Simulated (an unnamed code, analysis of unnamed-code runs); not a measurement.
**V_Al under the (001) surface of MgAl2C2: energy against depth**

Question: does neutral V_Al prefer the (001) surface of MgAl2C2 or the inside, and by how much? The same defect is put at one site in each of several layers from the top towards the middle of one slab. Model: a cell of 90 host atoms with 1 Al taken out.

Main program and level: unnamed code; plane-wave PAW DFT, PBEsol; a slab with vacuum, neutral defects.

**1. The starting structure**

The cell holds 89 atoms: 18 Mg, 35 Al and 36 C. Cell: a = 10.172 Å, b = 10.172 Å, c = 23.000 Å, α = 90.0°, β = 90.0°, γ = 120.0°. It derives from MgAl2C2 (space group P-3m1), repeated 3×3×1. Vacuum lies along c. Nearest the centre at fractional (0.444, 0.556, 0.712): C48 at 2.00 Å, C58 at 2.00 Å, C19 at 2.00 Å, Mg51 at 2.79 Å, Mg42 at 2.79 Å, Mg81 at 2.79 Å, Al84 at 3.39 Å, Al74 at 3.39 Å.

Coordinates:

```xyz
89
Lattice="10.1719 0.0000 0.0000 -5.0860 8.8092 0.0000 0.0000 0.0000 23.0000" Properties=species:S:1:pos:R:3
Mg   -0.0039    0.0046    8.6135
Mg   -0.0039    0.0046   14.3831
Al   -0.0039    1.9622   10.6313
Al    1.6915    0.9834    6.6191
Al   -0.0039    1.9622   16.3775
Al    1.6915    0.9834   12.3653
C     1.6915    0.9834   10.1727
C    -0.0038    1.9622    7.0315
C     1.6914    0.9834   15.9651
C    -0.0039    1.9622   12.8239
Mg   -1.6991    2.9410    8.6135
Mg   -1.6993    2.9410   14.3830
Al   -1.6992    4.8986   10.6313
Al   -0.0038    3.9198    6.6191
Al   -1.6993    4.8986   16.3775
Al   -0.0039    3.9198   12.3653
C    -0.0039    3.9198   10.1727
C    -1.6992    4.8986    7.0315
C    -0.0039    3.9198   15.9651
C    -1.6992    4.8986   12.8238
Mg   -3.3945    5.8774    8.6135
Mg   -3.3946    5.8774   14.3830
Al   -3.3945    7.8350   10.6313
Al   -1.6992    6.8562    6.6191
Al   -3.3946    7.8349   16.3775
Al   -1.6992    6.8562   12.3653
C    -1.6992    6.8562   10.1727
C    -3.3945    7.8350    7.0315
C    -1.6993    6.8562   15.9651
C    -3.3945    7.8350   12.8239
Mg    3.3868    0.0047    8.6135
Mg    3.3867    0.0046   14.3830
Al    3.3868    1.9622   10.6313
Al    5.0821    0.9834    6.6191
Al    3.3867    1.9622   16.3775
Al    5.0821    0.9834   12.3653
C     5.0821    0.9834   10.1728
C     3.3868    1.9622    7.0315
C     5.0820    0.9834   15.9651
C     3.3868    1.9622   12.8239
Mg    1.6915    2.9410    8.6135
Mg    1.6914    2.9410   14.3830
Al    1.6915    4.8986   10.6313
Al    3.3868    3.9198    6.6191
Al    3.3868    3.9198   12.3653
C     3.3868    3.9198   10.1727
C     1.6915    4.8986    7.0315
C     3.3867    3.9198   15.9651
C     1.6914    4.8986   12.8238
Mg   -0.0038    5.8774    8.6135
Mg   -0.0039    5.8774   14.3830
Al   -0.0039    7.8350   10.6313
Al    1.6915    6.8562    6.6191
Al   -0.0039    7.8350   16.3775
Al    1.6914    6.8562   12.3653
C     1.6914    6.8562   10.1727
C    -0.0038    7.8350    7.0315
C     1.6914    6.8562   15.9651
C    -0.0039    7.8350   12.8239
Mg    6.7774    0.0047    8.6135
Mg    6.7774    0.0045   14.3830
Al    6.7774    1.9622   10.6313
Al    8.4728    0.9834    6.6191
Al    6.7774    1.9622   16.3775
Al    8.4727    0.9834   12.3653
C     8.4728    0.9834   10.1727
C     6.7774    1.9622    7.0315
C     8.4727    0.9834   15.9651
C     6.7774    1.9622   12.8238
Mg    5.0822    2.9410    8.6136
Mg    5.0820    2.9410   14.3831
Al    5.0821    4.8986   10.6312
Al    6.7775    3.9198    6.6191
Al    5.0820    4.8986   16.3775
Al    6.7774    3.9198   12.3653
C     6.7774    3.9198   10.1727
C     5.0821    4.8986    7.0315
C     6.7774    3.9198   15.9651
C     5.0821    4.8986   12.8238
Mg    3.3868    5.8774    8.6135
Mg    3.3867    5.8774   14.3830
Al    3.3868    7.8350   10.6312
Al    5.0821    6.8562    6.6191
Al    3.3867    7.8349   16.3775
Al    5.0821    6.8562   12.3653
C     5.0821    6.8562   10.1727
C     3.3868    7.8350    7.0315
C     5.0820    6.8562   15.9651
C     3.3868    7.8350   12.8239
```

The cell's shortest repeat is 10.2 Å.

**2. The clean slab**

The slab is cut stoichiometric, symmetric and without a dipole, at the in-plane lattice of the database's bulk structure, and all its atoms relax. Miller indices refer to pymatgen's conventional standard cell, whose axes can be ordered otherwise than in the space-group symbol.

Input file slab/input.yaml:

```yaml
crystal:
  lattice:
    - [3.390646, 0.0, 0.0]
    - [-1.695323, 2.936386, 0.0]
    - [0.0, 0.0, 23.0]
  atoms:
    - { symbol: Mg, position: [0.0, 0.0, 0.3733975] }
    - { symbol: Mg, position: [0.0, 0.0, 0.6266025] }
    - { symbol: Al, position: [0.3333333, 0.6666667, 0.4620215] }
    - { symbol: Al, position: [0.6666667, 0.3333333, 0.2847734] }
    - { symbol: Al, position: [0.3333333, 0.6666667, 0.7152266] }
    - { symbol: Al, position: [0.6666667, 0.3333333, 0.5379785] }
    - { symbol: C, position: [0.6666667, 0.3333333, 0.4417831] }
    - { symbol: C, position: [0.3333333, 0.6666667, 0.3050119] }
    - { symbol: C, position: [0.6666667, 0.3333333, 0.6949881] }
    - { symbol: C, position: [0.3333333, 0.6666667, 0.5582169] }
basis:
  ecutwfc: 420
  xc_grid: 2
hamiltonian:
  xc: pbesol
  pseudopotentials: { kind: paw, paw: { folder: soft_1 }, xc_functional: pbe }
kpoints:
  mp_grid: { grid: [3, 3, 1] }
scf:
  occupations: { method: fermi_dirac, width: 0.01 }
  max_iter: 100
relax:
  f_tol: 0.01
  max_steps: 100
  random_displacement: { amplitude: 0.03, seed: 9399 }
output:
  forces: true
  eigenvalues: true
```

The run is started by

```console
$ dft run input.yaml --threads 32 --pin off --max-ram 84787MiB --backend cuda --events-out ev --progress --plain --runs-dir out --max-vram 78GiB
```

Numbers of over 12 decimals in the logs are rounded to 6 here.

What it wrote:

```text
[... repeated set-up lines and file paths are left out, and long positions are rounded to six places ...]
The last accepted step is kept in <dir> (removed where the run ends without a failure and the disk answers)
Engine: dft, aarch64-unknown-linux-gnu
Pseudopotentials: kind: paw
Pseudopotential: Mg, paw, valence charge 10, recommended cutoff 420 eV (normal), soft_1/Mg.paw
Pseudopotential: Al, paw, valence charge 3, recommended cutoff 420 eV (normal), soft_1/Al.paw
Pseudopotential: C, paw, valence charge 4, recommended cutoff 420 eV (normal), soft_1/C.paw
Functional definition: PBEsol
  exchange = pbesol_x
  correlation = pbesol_c
[...]
Crystal: 10 atoms, lattice volume = 228.994 Å³
Basis set: ecut = 420 eV, 4505 PW (Γ), exchange–correlation on 48×48×320 points (8 copies of the dense FFT grid, shifted against one another)
Bands: 34, of which v1, the nominal top of the filled ones, is band 24 counted from 1 (23 counted from 0)
Symmetry: 1 space group operations
k-points: 5 of 9 (time reversal used)
Non-local potential: Mg, projectors of the file, l = 0: 3, l = 1: 2, l = 2: 1
Non-local potential: Al, projectors of the file, l = 0: 2, l = 1: 2, l = 2: 1
Non-local potential: C, projectors of the file, l = 0: 2, l = 1: 2, l = 2: 1
PAW form: soft (Blöchl's): semilocal exchange-correlation on the pseudo side does not see the compensation charge
PAW frozen core: Mg, regenerated for the run's functional, and the local potential with it (the file was generated under x = pbe(κ = 0.804, μ = 0.219515), c = pbe(β = 0.066725))
PAW frozen core: Al, regenerated for the run's functional, and the local potential with it (the file was generated under x = pbe(κ = 0.804, μ = 0.219515), c = pbe(β = 0.066725))
PAW frozen core: C, regenerated for the run's functional, and the local potential with it (the file was generated under x = pbe(κ = 0.804, μ = 0.219515), c = pbe(β = 0.066725))
PAW one-centre angular grid: Mg, 110 points (default); XC on 64 Gauss nodes
PAW one-centre angular grid: Al, 110 points (default); XC on 64 Gauss nodes
PAW one-centre angular grid: C, 110 points (default); XC on 64 Gauss nodes
Initial density: superposition of atomic densities (neutral atoms: chi_scale 0, normalization atom)
Initial wavefunctions: pseudopotential atomic-orbital guess
[...]
Functional: x = pbesol(κ = 0.804, μ = 0.123457), c = pbesol(β = 0.046)
SCF iter   1: F=—  HF=-6917.778426 eV  |F-HF|=—  |Δ(HF+E_count)|=         —  Δρ=9.17e-2  dr2=3.61e1  ethr=3.10e-3  ⟨swp⟩=8.0  Hψ=850  notcnv=0  defer=3
preconditioner: auto → none  [insulator: Δε(μ)=3.957 eV  Ē_g=10.649 eV  σ=0.010 eV  W_gap=1.00  n_scr=14 (ndim 8)  ℏωp=13.9 eV  f_vac=0.390  D(μ)=0.00/eV (n_scr^D=0)  ε∞_Penn≈2.7]
[...]
relax step   1: F+E_penalty+E_count = -6907.13228325 eV  Δ(F+E_penalty+E_count) = +0.000e0 eV  max|allowed force component| = 5.635e-1 eV/Å  Δτ_max = 0.0000 Å  (15 SCF iters, dr2 threshold 2.50e-6 eV, accepted)
[...]
relax step   2: F+E_penalty+E_count = -6907.20809782 eV  Δ(F+E_penalty+E_count) = -7.581e-2 eV  max|allowed force component| = 2.891e-1 eV/Å  Δτ_max = 0.1066 Å  (8 SCF iters, dr2 threshold 1.98e-5 eV, accepted)
[...]
relax step   5: F+E_penalty+E_count = -6907.23095052 eV  Δ(F+E_penalty+E_count) = -2.149e-5 eV  max|allowed force component| = 3.884e-3 eV/Å  Δτ_max = 0.0017 Å  (7 SCF iters, accepted)
SCF converged after 7 iterations
Free energy (F): -6907.230951 eV
Harris-Foulkes:  -6907.230951 eV  (|F-HF|=2.51e-8)
Internal energy: -6907.230951 eV  (E = F + TS)
E sigma→0 (E₀):  -6907.230951 eV
Fermi energy:    3.162144 eV
--- Per-component energies (eV) ---
  E_band       = -837.063006
  E_kinetic    = 581.587293
  E_local      = -25348.282626  (includes V_loc(G=0)·N_el)
  E_nonlocal   = 522.600060
  E_hartree    = 11977.922550
  E_xc         = -391.581424
  E_vxc        = -420.055170  (∫ρ·V_xc dr)
  E_paw        = -2790.407314  (= ΣΔE_a)
  E_vpaw       = -128.781327  (= ΣTr[D̂ρ^β])
  E_aug_tail   = -0.000243  (compensation charges beyond the density's cutoff)
  E_ewald      = 8540.652071
  E_core_change = 0.278683  (= ΣΔE_core)
  E_smearing   = -0.000000  (= −TS)
  E_closure    = 0.000000  (closes the sum)
  Σ components = -6907.230951   (vs F -6907.230951, Δ=0.00e0)
--- Forces (eV/Å), atoms counted from 1 ---
  atom   1  Mg     0.00004220     0.00011987    -0.00213413
  atom   2  Mg     0.00010573    -0.00000973     0.00111288
  atom   3  Al    -0.00003959     0.00001560    -0.00238092
  atom   4  Al    -0.00024850    -0.00019546     0.00036720
  atom   5  Al     0.00015005    -0.00009938     0.00015071
  atom   6  Al     0.00015932     0.00006228    -0.00274989
  atom   7  C     -0.00000890     0.00011073     0.00388054
  atom   8  C     -0.00007512    -0.00002923     0.00092915
  atom   9  C     -0.00001974    -0.00008767    -0.00184546
  atom  10  C     -0.00006672     0.00011117     0.00263035
  max |Σ_I F_I| component: 3.96e-5 eV/Å
--- Band table (eV; the first three rows and the last of 5) ---
  k-point 0: bands = ["-72.5030", "-72.4999", "-39.4583", "-39.4552", [... 26 left out ...] "7.3935", "8.2892", "8.8284", "8.8285"]
  k-point 1: bands = ["-72.5024", "-72.4993", "-39.4568", "-39.4537", [... 26 left out ...] "7.2304", "7.7225", "7.8001", "8.5731"]
  [... further k-points left out ...]
--- Relaxed structure (5 steps of the walk, 5 accepted, 0 SCFs on fresh bases) ---
  F+E_penalty+E_count = -6907.23095052 eV   max|allowed force component| = 3.884e-3 eV/Å
  atoms:
    - { symbol: Mg, position: [-0.000322, 0.001557, 0.375236] }
    - { symbol: Mg, position: [-0.000408, 0.001577, 0.624620] }
    - { symbol: Al, position: [0.332962, 0.668208, 0.462666] }
    - { symbol: Al, position: [0.666411, 0.334930, 0.288820] }
    - { symbol: Al, position: [0.332925, 0.668274, 0.711036] }
    - { symbol: Al, position: [0.666279, 0.334877, 0.537188] }
    - { symbol: C, position: [0.666294, 0.334873, 0.443348] }
    - { symbol: C, position: [0.333077, 0.668262, 0.306397] }
    - { symbol: C, position: [0.666260, 0.334942, 0.693464] }
    - { symbol: C, position: [0.332947, 0.668208, 0.556483] }
```

Wall time 2.8 s (1 × NVIDIA GB200 with 32 threads of Arm Neoverse V2, shared host); peak memory 1.1 GiB.

The steps of the relaxation:

| step | energy less that of the first step (eV) | largest force component (eV/Å) |
| --- | --- | --- |
| 1 | 0.0000 | 0.5635 |
| 2 | -0.0758 | 0.2891 |
| 3 | -0.0974 | 0.1055 |
| 4 | -0.0986 | 0.0156 |
| 5 | -0.0987 | 0.0039 |

The atoms that moved most (Å, from the sites as typed, ahead of the random displacement, the mean shift of all atoms taken out):

| atom | dx | dy | dz | length |
| --- | --- | --- | --- | --- |
| Al4 | 0.000 | 0.000 | 0.095 | 0.095 |
| Al5 | 0.000 | 0.000 | -0.095 | 0.095 |
| Mg1 | 0.000 | 0.000 | 0.044 | 0.044 |
| Mg2 | 0.000 | 0.000 | -0.044 | 0.044 |
| C10 | 0.000 | 0.000 | -0.038 | 0.038 |
| C7 | 0.000 | 0.000 | 0.038 | 0.038 |
| C8 | 0.000 | 0.000 | 0.034 | 0.034 |
| C9 | 0.000 | 0.000 | -0.033 | 0.033 |

With the common shift taken out, atoms move by up to 0.09 Å from the bulk-cut sites, and by up to 0.09 Å along the normal.

On a dense mesh the slab's energy differs by 84 meV an atom, so the supercells take one more k-point along each vector.

**3. Does the supercell reconstruct?**

The clean supercell is relaxed from displaced atoms, since a reconstruction that only the larger cell allows would otherwise be counted to the defect.

Input file pristine.relax/input.yaml:

```yaml
crystal:
  lattice:
    - [10.171938, 0.0, 0.0]
    - [-5.085969, 8.809158, 0.0]
    - [0.0, 0.0, 23.0]
  atoms:
    - { symbol: Mg, position: [-0.00010724, 0.00051904, 0.37523639] }
    - { symbol: Mg, position: [-0.00013588, 0.00052568, 0.62461976] }
    - { symbol: Al, position: [0.11098739, 0.22273614, 0.46266634] }
    - { symbol: Al, position: [0.22213701, 0.11164336, 0.28882022] }
[... 80 atom lines left out ...]
    - { symbol: Al, position: [0.77764152, 0.88942466, 0.71103625] }
    - { symbol: Al, position: [0.8887598, 0.77829222, 0.53718778] }
    - { symbol: C, position: [0.88876482, 0.77829104, 0.44334838] }
    - { symbol: C, position: [0.77769216, 0.88942073, 0.3063966] }
    - { symbol: C, position: [0.88875341, 0.77831396, 0.69346392] }
    - { symbol: C, position: [0.77764907, 0.88940265, 0.55648331] }
basis:
  ecutwfc: 420
  xc_grid: 2
hamiltonian:
  xc: pbesol
  pseudopotentials: { kind: paw, paw: { folder: soft_1 }, xc_functional: pbe }
kpoints:
  mp_grid: { grid: [2, 2, 1] }
scf:
  occupations: { method: fermi_dirac, width: 0.01 }
  max_iter: 80
output:
  forces: true
relax:
  f_tol: 0.015
  max_steps: 80
  random_displacement: { amplitude: 0.05, seed: 9408 }
```

What it wrote:

```text
[...]
Crystal: 90 atoms, lattice volume = 2060.943 Å³
Basis set: ecut = 420 eV, 40121 PW (Γ), exchange–correlation on 144×144×320 points (8 copies of the dense FFT grid, shifted against one another)
Bands: 306, of which v1, the nominal top of the filled ones, is band 216 counted from 1 (215 counted from 0)
Symmetry: 1 space group operations
k-points: 4
[...]
SCF iter   1: F=—  HF=-62262.970883 eV  |F-HF|=—  |Δ(HF+E_count)|=         —  Δρ=9.06e-2  dr2=3.11e2  ethr=3.10e-3  ⟨swp⟩=7.2  Hψ=5772  notcnv=0  defer=187
[...]
SCF iter   2: F=—  HF=-62175.699534 eV  |F-HF|=—  |Δ(HF+E_count)|=    8.73e1  Δρ=2.80e-2  dr2=1.21e1  ethr=3.10e-3  ⟨swp⟩=4.0  Hψ=2467  notcnv=0  defer=329
[...]
SCF iter  10: F=-62171.070890 eV  HF=-62171.070890 eV  |F-HF|=4.98e-7  |Δ(HF+E_count)|=   6.25e-6  Δρ=6.76e-6  dr2=1.92e-6  ethr=1.30e-9  ⟨swp⟩=3.0  Hψ=3907  notcnv=0
[...]
- { symbol: C, position: [0.555820, 0.445188, 0.694116] }
    - { symbol: C, position: [0.444714, 0.556301, 0.557538] }
    - { symbol: Mg, position: [0.333607, 0.667414, 0.374480] }
    - { symbol: Mg, position: [0.333599, 0.667411, 0.625329] }
    - { symbol: Al, position: [0.444714, 0.889634, 0.462208] }
[...]
- { symbol: Mg, position: [0.666942, 0.000752, 0.374480] }
    - { symbol: Mg, position: [0.666929, 0.000739, 0.625329] }
[...]
- { symbol: Mg, position: [0.666945, 0.334081, 0.374482] }
    - { symbol: Mg, position: [0.666928, 0.334075, 0.625330] }
[...]
- { symbol: Mg, position: [0.666940, 0.667414, 0.374479] }
    - { symbol: Mg, position: [0.666933, 0.667411, 0.625328] }
    - { symbol: Al, position: [0.778048, 0.889635, 0.462207] }
    - { symbol: Al, position: [0.889165, 0.778526, 0.287766] }
    - { symbol: Al, position: [0.778041, 0.889631, 0.712046] }
    - { symbol: Al, position: [0.889160, 0.778526, 0.537600] }
    - { symbol: C, position: [0.889162, 0.778526, 0.442273] }
    - { symbol: C, position: [0.778054, 0.889637, 0.305699] }
    - { symbol: C, position: [0.889153, 0.778520, 0.694114] }
    - { symbol: C, position: [0.778047, 0.889634, 0.557539] }
[key lines of the parts left out:]
SCF converged after 5 iterations
```

Elapsed: 6.5 s, on 1 × NVIDIA GB200 with 32 threads; peak memory 1.4 GiB.

Atoms end at most 0.02 Å from the small cell's positions, so the small cell's structure is at least a local minimum.

(Continued in part 2 of 2.)

[Logs are printed without paths, hosts, clocks, repeated set-up lines and the standing remarks that a program may print on its own settings, such as how far it seeks lower states.]

[Hosts, paths, dates, database ids (printed as entryN), source tags and the programs' standing remarks are cut or masked in the printed files.]

[Maps of the electrostatic potential energy from the unnamed code leave out the sawtooth potential of an applied field or a dipole correction, so their vacuum need not be flat.]
